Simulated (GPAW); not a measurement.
# 1T-MnS2 monolayer in an electric field

How does 1T-MnS2 monolayer screen a perpendicular field?

Calculated with GPAW 26.7.0; GPAW, PAW setups; layer in a repeated cell with vacuum, relaxation of atoms and in-plane cell, in the first sound run; inputs show where later runs differ.

Report form: the programs' logs are mostly left out.

### 1. The starting structure

The cell holds 3 atoms: 2 S and 1 Mn. Its edges and angles: a = 3.326 Å, b = 3.326 Å, c = 20.608 Å, α = 90.0°, β = 90.0°, γ = 120.0°. Vacuum lies along c.

### 2. Relaxation

The atoms are relaxed first, since the surface dipole, and with it the work function, follows the positions of the outer layers.

File run.py:

```python
import json
import numpy as np
from ase import Atoms
from ase.filters import FrechetCellFilter
from ase.optimize import BFGS
from gpaw import GPAW, PW

slab = Atoms(
    ['S', 'Mn', 'S'],
    positions=[
        [1.66293, 0.96009, 9.00000],
        [0.00000, 0.00000, 10.30382],
        [-0.00000, 1.92018, 11.60764]],
    cell=[[3.32585, 0.0, 0.0], [-1.66293, 2.88027, 0.0], [0.0, 0.0, 20.6076]],
    pbc=[True, True, True],
    magmoms=[0.0, 4.0, 0.0])

slab.calc = GPAW(mode=PW(600), xc='PBE', kpts={'size': (12, 12, 1), 'gamma': True},
                 occupations={'name': 'fermi-dirac', 'width': 0.05}, nbands='160%',
                 convergence={'density': 1e-05}, maxiter=200,
                 symmetry={'tolerance': 1e-3}, txt='slab.txt')
result = {}
# The in-plane cell is free; stress needs a cell that repeats along all three vectors
path = []
opt = BFGS(FrechetCellFilter(slab, mask=[1, 1, 0, 0, 0, 1]), maxstep=0.2)
opt.attach(lambda: path.append((slab.get_potential_energy(), slab.positions.tolist(), slab.get_forces().tolist())))
result['relaxed'] = bool(opt.run(fmax=0.02, steps=45))
result['path'] = path
result['cell'] = slab.cell.tolist()
print('in-plane lattice', slab.cell.cellpar().round(4)[[0, 1, 5]])
energy = slab.get_potential_energy()
fermi = slab.calc.get_fermi_level()
v = slab.calc.get_electrostatic_potential().mean((0, 1)) - fermi
n = slab.calc.get_pseudo_density().mean((0, 1))
L = slab.cell[2, 2]
z = np.arange(len(v)) * L / len(v)
low, high = slab.positions[:, 2].min(), slab.positions[:, 2].max()
below, above = np.interp([low - 6.8, high + 6.8], z, v)
slopes = [np.interp(x, z, np.gradient(v, z)) for x in (low - 6.8, high + 6.8)]
eps = np.array([[slab.calc.get_eigenvalues(k, s) for k in range(len(slab.calc.get_ibz_k_points()))]
                for s in range(slab.calc.get_number_of_spins())]) - fermi
top, bottom = eps[eps < 0].max(), eps[eps > 0].min()
dipole = slab.get_dipole_moment()[2]
print(f'energy {energy:.4f} eV, Fermi level {fermi:.4f} eV, dipole {dipole:.5f} e A')
print(f'potential 6.8 A off the faces, from the Fermi level: lower {below:.4f} eV, upper {above:.4f} eV')
print(f'slope of the potential there: lower {slopes[0]:.5f}, upper {slopes[1]:.5f} eV/A')
print(f'nearest levels on the mesh: {top:.4f} and {bottom:.4f} eV')
print('magnetic moment', round(slab.get_magnetic_moment(), 3))
result.update(energy=energy, fermi=fermi, dipole=dipole, below=below, above=above, slopes=slopes, edges=[top, bottom],
              z=z.tolist(), v=v.tolist(), n=n.tolist(), positions=slab.positions.tolist(),
              forces=slab.get_forces(apply_constraint=False).tolist(), moments=slab.get_magnetic_moments().tolist())
json.dump(result, open('result.json', 'w'))
```

The run is started by

```
OMP_NUM_THREADS=1 OPENBLAS_NUM_THREADS=1 python run.py
```

The job ended after 3.2 min (1 thread of Intel Xeon Platinum 8488C (Sapphire Rapids), shared host; peak memory 0.5 GiB).

This step gave:

| Quantity | Value |
| --- | --- |
| dipole along the normal | 3.31e-4 e·Å |
| levels nearest the Fermi level on the mesh | -8.59e-4, 0.002546 eV from the Fermi level |
| site moments | -0.02033, 2.851, -0.02033 μB |
| sum of the site moments | 2.811 μB |

The electrostatic potential energy of an electron (without an applied field's), less the Fermi level, planar mean by z:

| z (Å) | electrostatic potential energy of an electron (without an applied field's), less the Fermi level, planar mean (eV) |
| --- | --- |
| 0.0 | 5.73 |
| 0.5 | 5.73 |
| 1.0 | 5.73 |
| 1.5 | 5.73 |
| 2.0 | 5.73 |
| 2.5 | 5.73 |
| 3.0 | 5.73 |
| 3.5 | 5.73 |
| 4.0 | 5.73 |
| 4.5 | 5.73 |
| 5.0 | 5.73 |
| 5.5 | 5.73 |
| 6.0 | 5.73 |
| 6.5 | 5.71 |
| 7.0 | 5.64 |
| 7.5 | 5.28 |
| 8.0 | 3.57 |
| 8.5 | -3.89 |
| 9.0 | -16.7 |
| 9.5 | -6.96 |
| 10.0 | -9.06 |
| 10.5 | -10.4 |
| 11.0 | -6.09 |
| 11.5 | -15.6 |
| 12.0 | -7.08 |
| 12.5 | 2.69 |
| 13.0 | 5.10 |
| 13.5 | 5.60 |
| 14.0 | 5.70 |
| 14.5 | 5.72 |
| 15.0 | 5.73 |
| 15.5 | 5.73 |
| 16.0 | 5.73 |
| 16.5 | 5.73 |
| 17.0 | 5.73 |
| 17.5 | 5.73 |
| 18.0 | 5.73 |
| 18.5 | 5.73 |
| 19.0 | 5.73 |
| 19.5 | 5.73 |
| 20.0 | 5.73 |
| 20.5 | 5.73 |

The pseudo valence density, planar mean by z:

| z (Å) | pseudo valence density, planar mean (e/Å³) |
| --- | --- |
| 5.5 | 5.2e-5 |
| 6.0 | 2.3e-4 |
| 6.5 | 0.00108 |
| 7.0 | 0.00514 |
| 7.5 | 0.0253 |
| 8.0 | 0.116 |
| 8.5 | 0.333 |
| 9.0 | 0.380 |
| 9.5 | 0.488 |
| 10.0 | 1.19 |
| 10.5 | 1.54 |
| 11.0 | 0.504 |
| 11.5 | 0.409 |
| 12.0 | 0.369 |
| 12.5 | 0.155 |
| 13.0 | 0.0356 |
| 13.5 | 0.00731 |
| 14.0 | 0.00153 |
| 14.5 | 3.3e-4 |
| 15.0 | 7.4e-5 |

Site moment by atom:

| atom | site moment (μB) |
| --- | --- |
| S1 | -0.02 |
| Mn2 | 2.85 |
| S3 | -0.02 |

The relaxation lowered the energy of the cell by 0.0120 eV (energies extrapolated to zero smearing; the optimiser's log prints free energies). The largest force left on a free atom is 0.0014 eV/Å.

### 3. Plane waves, PBE

The work function is the vacuum plateau of the electrostatic potential less the Fermi level; a dipole layer lets the two faces have plateaus of their own.

This step: GPAW, PAW setups; slab in vacuum (GPAW 26.7.0).

run.py: that of step 2 with these lines changed.

```diff
@@ -3,4 +3,2 @@
 from ase import Atoms
-from ase.filters import FrechetCellFilter
-from ase.optimize import BFGS
 from gpaw import GPAW, PW
@@ -10,22 +8,15 @@
     positions=[
-        [1.66293, 0.96009, 9.00000],
-        [0.00000, 0.00000, 10.30382],
-        [-0.00000, 1.92018, 11.60764]],
-    cell=[[3.32585, 0.0, 0.0], [-1.66293, 2.88027, 0.0], [0.0, 0.0, 20.6076]],
-    pbc=[True, True, True],
+        [1.67188, 0.96526, 9.00000],
+        [-0.00000, 0.00000, 10.32404],
+        [0.00000, 1.93052, 11.64808]],
+    cell=[[3.34375, 0.0, 0.0], [-1.67188, 2.89577, 0.0], [0.0, 0.0, 20.6481]],
+    pbc=[True, True, False],
     magmoms=[0.0, 4.0, 0.0])
 
-slab.calc = GPAW(mode=PW(600), xc='PBE', kpts={'size': (12, 12, 1), 'gamma': True},
+slab.calc = GPAW(mode=PW(400), xc='PBE', kpts={'size': (12, 12, 1), 'gamma': True},
                  occupations={'name': 'fermi-dirac', 'width': 0.05}, nbands='160%',
                  convergence={'density': 1e-05}, maxiter=200,
+                 poissonsolver={'dipolelayer': 'xy'},
                  symmetry={'tolerance': 1e-3}, txt='slab.txt')
 result = {}
-# The in-plane cell is free; stress needs a cell that repeats along all three vectors
-path = []
-opt = BFGS(FrechetCellFilter(slab, mask=[1, 1, 0, 0, 0, 1]), maxstep=0.2)
-opt.attach(lambda: path.append((slab.get_potential_energy(), slab.positions.tolist(), slab.get_forces().tolist())))
-result['relaxed'] = bool(opt.run(fmax=0.02, steps=45))
-result['path'] = path
-result['cell'] = slab.cell.tolist()
-print('in-plane lattice', slab.cell.cellpar().round(4)[[0, 1, 5]])
 energy = slab.get_potential_energy()
```

Run time: 43 s. Hardware: 1 thread; peak memory 0.26 GiB.

This step gave:

```yaml
dipole_along_the_normal: -1.82e-4 e·Å
levels_nearest_the_fermi_level_on_the_mesh: -0.001293, 0.002318 eV from the Fermi level
upper_work_function: 5.736 eV
lower_work_function: 5.733 eV
site_moments: -0.02040, 2.851, -0.02040 μB
sum_of_the_site_moments: 2.810 μB
```

Table of electrostatic potential energy of an electron (without an applied field's), less the Fermi level, planar mean by z:

| z (Å) | electrostatic potential energy of an electron (without an applied field's), less the Fermi level, planar mean (eV) |
| --- | --- |
| 0.0 | 5.73 |
| 0.5 | 5.73 |
| 1.0 | 5.73 |
| 1.5 | 5.73 |
| 2.0 | 5.73 |
| 2.5 | 5.73 |
| 3.0 | 5.73 |
| 3.5 | 5.73 |
| 4.0 | 5.73 |
| 4.5 | 5.73 |
| 5.0 | 5.73 |
| 5.5 | 5.73 |
| 6.0 | 5.73 |
| 6.5 | 5.71 |
| 7.0 | 5.64 |
| 7.5 | 5.31 |
| 8.0 | 3.68 |
| 8.5 | -3.38 |
| 9.0 | -16.6 |
| 9.5 | -7.26 |
| 10.0 | -8.79 |
| 10.5 | -10.6 |
| 11.0 | -6.09 |
| 11.5 | -15.2 |
| 12.0 | -7.75 |
| 12.5 | 2.50 |
| 13.0 | 5.06 |
| 13.5 | 5.59 |
| 14.0 | 5.70 |
| 14.5 | 5.73 |
| 15.0 | 5.73 |
| 15.5 | 5.74 |
| 16.0 | 5.74 |
| 16.5 | 5.74 |
| 17.0 | 5.74 |
| 17.5 | 5.74 |
| 18.0 | 5.74 |
| 18.5 | 5.74 |
| 19.0 | 5.74 |
| 19.5 | 5.74 |
| 20.0 | 5.74 |
| 20.5 | 5.74 |

Table of pseudo valence density, planar mean by z:

z (Å), pseudo valence density, planar mean (e/Å³) and a bar from the least value:
```
     0.00       0.00 
     0.65       0.00 
     1.08       0.00 
     1.72       0.00 
     2.15       0.00 
     2.80       0.00 
     3.23       0.00 
     3.87       0.00 
     4.52       0.00 
     4.95       0.00 
     5.59       0.00 
     6.02       0.00 
     6.67       0.00 
     7.10       0.01 
     7.74       0.05 #
     8.39       0.28 ######
     8.82       0.37 ########
     9.46       0.48 ##########
     9.89       0.83 #################
    10.54       1.49 ##############################
    10.97       0.53 ###########
    11.61       0.37 ########
    12.04       0.37 #######
    12.69       0.10 ##
    13.34       0.01 
    13.77       0.00 
    14.41       0.00 
    14.84       0.00 
    15.49       0.00 
    15.92       0.00 
    16.56       0.00 
    17.21       0.00 
    17.64       0.00 
    18.28       0.00 
    18.71       0.00 
    19.36       0.00 
    19.79       0.00 
    20.43       0.00
```

The potential is flat to 9.4e-6 eV/Å where it is read, so the vacuum is wide enough.

### 4. Field on

A uniform field along the normal polarises the slab; the atoms stay fixed, so this is the electronic response alone.

run.py: that of step 3 with these lines changed.

```diff
@@ -4,2 +4,3 @@
 from gpaw import GPAW, PW
+from gpaw.external import ConstantElectricField
 
@@ -19,2 +20,3 @@
                  poissonsolver={'dipolelayer': 'xy'},
+                 external=ConstantElectricField(-0.2, [0, 0, 1]),
                  symmetry={'tolerance': 1e-3}, txt='slab.txt')
```

It took 2.9 min on 1 thread; peak memory 0.47 GiB.

Numbers from this step:

* dipole along the normal: -0.05028 e·Å
* levels nearest the Fermi level on the mesh: -0.001441, 0.002140 eV from the Fermi level
* site moments: -0.02153, 2.851, -0.01935 μB
* potential below the slab, the applied field's own ramp left out: 5.267 eV from the Fermi level
* potential above the slab, the applied field's own ramp left out: 6.207 eV from the Fermi level

Table of electrostatic potential energy of an electron (without an applied field's), less the Fermi level, planar mean by z:

| z (Å) | electrostatic potential energy of an electron (without an applied field's), less the Fermi level, planar mean (eV) |
| --- | --- |
| 0 | 5.74 |
| 1 | 5.27 |
| 2 | 5.27 |
| 3 | 5.27 |
| 4 | 5.27 |
| 5 | 5.27 |
| 6 | 5.26 |
| 7 | 5.18 |
| 8 | 3.27 |
| 9 | -16.8 |
| 10 | -8.85 |
| 11 | -5.96 |
| 12 | -7.43 |
| 13 | 5.50 |
| 14 | 6.17 |
| 15 | 6.20 |
| 16 | 6.21 |
| 17 | 6.21 |
| 18 | 6.21 |
| 19 | 6.21 |
| 20 | 6.21 |

The dipole is now -0.0503 e Å, against -1.8e-4 in the run without a field.

### 5. Field on

run.py: that of step 4 with these lines changed.

```diff
@@ -20,3 +20,3 @@
                  poissonsolver={'dipolelayer': 'xy'},
-                 external=ConstantElectricField(-0.2, [0, 0, 1]),
+                 external=ConstantElectricField(-0.1, [0, 0, 1]),
                  symmetry={'tolerance': 1e-3}, txt='slab.txt')
```

It took 2.7 min on 1 thread; peak memory 0.47 GiB.

This step gave:

```
dipole along the normal                                         : -0.02514 e·Å
levels nearest the Fermi level on the mesh                      : -0.001408, 0.002190 eV from the Fermi level
site moments                                                    : -0.02099, 2.851, -0.01990 μB
potential below the slab, the applied field's own ramp left out : 5.500 eV from the Fermi level
potential above the slab, the applied field's own ramp left out : 5.970 eV from the Fermi level
```

Table of electrostatic potential energy of an electron (without an applied field's), less the Fermi level, planar mean by z:

z (Å), electrostatic potential energy of an electron (without an applied field's), less the Fermi level, planar mean (eV) and a bar from the least value:
```
      0.0        5.7 ##############################
      0.5        5.5 #############################
      1.0        5.5 #############################
      1.5        5.5 #############################
      2.0        5.5 #############################
      2.5        5.5 #############################
      3.0        5.5 #############################
      3.5        5.5 #############################
      4.0        5.5 #############################
      4.5        5.5 #############################
      5.0        5.5 #############################
      5.5        5.5 #############################
      6.0        5.5 #############################
      6.5        5.5 #############################
      7.0        5.4 #############################
      7.5        5.1 #############################
      8.0        3.5 ###########################
      8.5       -3.6 #################
      9.0      -16.7 
      9.5       -7.3 ############
     10.0       -8.8 ##########
     10.5      -10.6 ########
     11.0       -6.0 ##############
     11.5      -15.1 ##
     12.0       -7.6 ############
     12.5        2.7 ##########################
     13.0        5.3 #############################
     13.5        5.8 ##############################
     14.0        5.9 ##############################
     14.5        6.0 ##############################
     15.0        6.0 ##############################
     15.5        6.0 ##############################
     16.0        6.0 ##############################
     16.5        6.0 ##############################
     17.0        6.0 ##############################
     17.5        6.0 ##############################
     18.0        6.0 ##############################
     18.5        6.0 ##############################
     19.0        6.0 ##############################
     19.5        6.0 ##############################
     20.0        6.0 ##############################
     20.5        5.8 ##############################
```

The dipole is now -0.0251 e Å, against -1.8e-4 in the run without a field.

### 6. In a field

run.py: that of step 5 with these lines changed.

```diff
@@ -20,3 +20,3 @@
                  poissonsolver={'dipolelayer': 'xy'},
-                 external=ConstantElectricField(-0.1, [0, 0, 1]),
+                 external=ConstantElectricField(-0.05, [0, 0, 1]),
                  symmetry={'tolerance': 1e-3}, txt='slab.txt')
```

Elapsed: 2.7 min, on 1 thread; peak memory 0.47 GiB.

### 7. Field on

run.py: that of step 6 with these lines changed.

```diff
@@ -20,3 +20,3 @@
                  poissonsolver={'dipolelayer': 'xy'},
-                 external=ConstantElectricField(-0.05, [0, 0, 1]),
+                 external=ConstantElectricField(0.05, [0, 0, 1]),
                  symmetry={'tolerance': 1e-3}, txt='slab.txt')
```

Wall time 2.9 min (1 thread); peak memory 0.47 GiB.

### 8. In a field

run.py: that of step 7 with these lines changed.

```diff
@@ -20,3 +20,3 @@
                  poissonsolver={'dipolelayer': 'xy'},
-                 external=ConstantElectricField(0.05, [0, 0, 1]),
+                 external=ConstantElectricField(0.1, [0, 0, 1]),
                  symmetry={'tolerance': 1e-3}, txt='slab.txt')
```

Wall time 3 min (1 thread); peak memory 0.47 GiB.

The electrostatic potential energy of an electron (without an applied field's), less the Fermi level, planar mean by z:

z (Å), electrostatic potential energy of an electron (without an applied field's), less the Fermi level, planar mean (eV) and a bar from the least value:
```
      0.0        5.7 ##############################
      0.5        6.0 ##############################
      1.0        6.0 ##############################
      1.5        6.0 ##############################
      2.0        6.0 ##############################
      2.5        6.0 ##############################
      3.0        6.0 ##############################
      3.5        6.0 ##############################
      4.0        6.0 ##############################
      4.5        6.0 ##############################
      5.0        6.0 ##############################
      5.5        6.0 ##############################
      6.0        6.0 ##############################
      6.5        5.9 ##############################
      7.0        5.9 ##############################
      7.5        5.5 #############################
      8.0        3.9 ###########################
      8.5       -3.2 ##################
      9.0      -16.4 
      9.5       -7.2 ############
     10.0       -8.8 ##########
     10.5      -10.6 ########
     11.0       -6.2 ##############
     11.5      -15.3 #
     12.0       -7.9 ###########
     12.5        2.3 #########################
     13.0        4.8 ############################
     13.5        5.4 #############################
     14.0        5.5 #############################
     14.5        5.5 #############################
     15.0        5.5 #############################
     15.5        5.5 #############################
     16.0        5.5 #############################
     16.5        5.5 #############################
     17.0        5.5 #############################
     17.5        5.5 #############################
     18.0        5.5 #############################
     18.5        5.5 #############################
     19.0        5.5 #############################
     19.5        5.5 #############################
     20.0        5.5 #############################
     20.5        5.6 ##############################
```

The dipole is now 0.0251 e Å, against -1.8e-4 in the run without a field.

### 9. In a field

run.py: that of step 8 with these lines changed.

```diff
@@ -20,3 +20,3 @@
                  poissonsolver={'dipolelayer': 'xy'},
-                 external=ConstantElectricField(0.1, [0, 0, 1]),
+                 external=ConstantElectricField(0.2, [0, 0, 1]),
                  symmetry={'tolerance': 1e-3}, txt='slab.txt')
```

It took 2.8 min on 1 thread; peak memory 0.47 GiB.

The dipole is now 0.0503 e Å, against -1.8e-4 in the run without a field.

### 10. In a field

run.py: that of step 9 with these lines changed.

```diff
@@ -20,3 +20,3 @@
                  poissonsolver={'dipolelayer': 'xy'},
-                 external=ConstantElectricField(0.2, [0, 0, 1]),
+                 external=ConstantElectricField(0.3, [0, 0, 1]),
                  symmetry={'tolerance': 1e-3}, txt='slab.txt')
```

The job ended after 3.2 min (1 thread; peak memory 0.46 GiB).

The dipole is now 0.0754 e Å, against -1.8e-4 in the run without a field.

### 11. The series

The members are put on one axis.

This step: induced dipole against applied field (GPAW 26.7.0).

The dipole along the normal by field:

| field (V/Å) | dipole along the normal (e·Å) |
| --- | --- |
| -0.200 | -0.0503 |
| -0.100 | -0.0251 |
| -0.050 | -0.0126 |
| 0.000 | -1.8e-4 |
| 0.050 | 0.0126 |
| 0.100 | 0.0251 |
| 0.200 | 0.0503 |
| 0.300 | 0.0754 |

### 12. Results

| Quantity | Value |
| --- | --- |
| work function, both faces | 5.74 eV |
| dipole along the normal | -1.8e-4 e Å |
| induced dipole per field | 0.251 e Å per V/Å |
| out-of-plane polarisability per area, α/(ε0 A) | 4.70 Å |

In words: The field induces 0.251 e Å per V/Å, a polarisable thickness α/(ε0 A) of 4.70 Å beside 2.65 Å between the outermost nuclei. A perfect conductor would give the distance between its two image planes; a dielectric of thickness t gives t(1 - 1/ε). The induced dipole is linear in the field over this range. One magnetic start was tried; another order may lie lower. The layer's cell and atoms come from the relaxation; spin-orbit coupling and temperature are left out.

[Logs are printed without paths, hosts, clocks, repeated set-up lines and the standing remarks that a program may print on its own settings, such as how far it seeks lower states.]

[Hosts, paths, dates, database ids (printed as entryN), source tags and the programs' standing remarks are cut or masked in the printed files.]
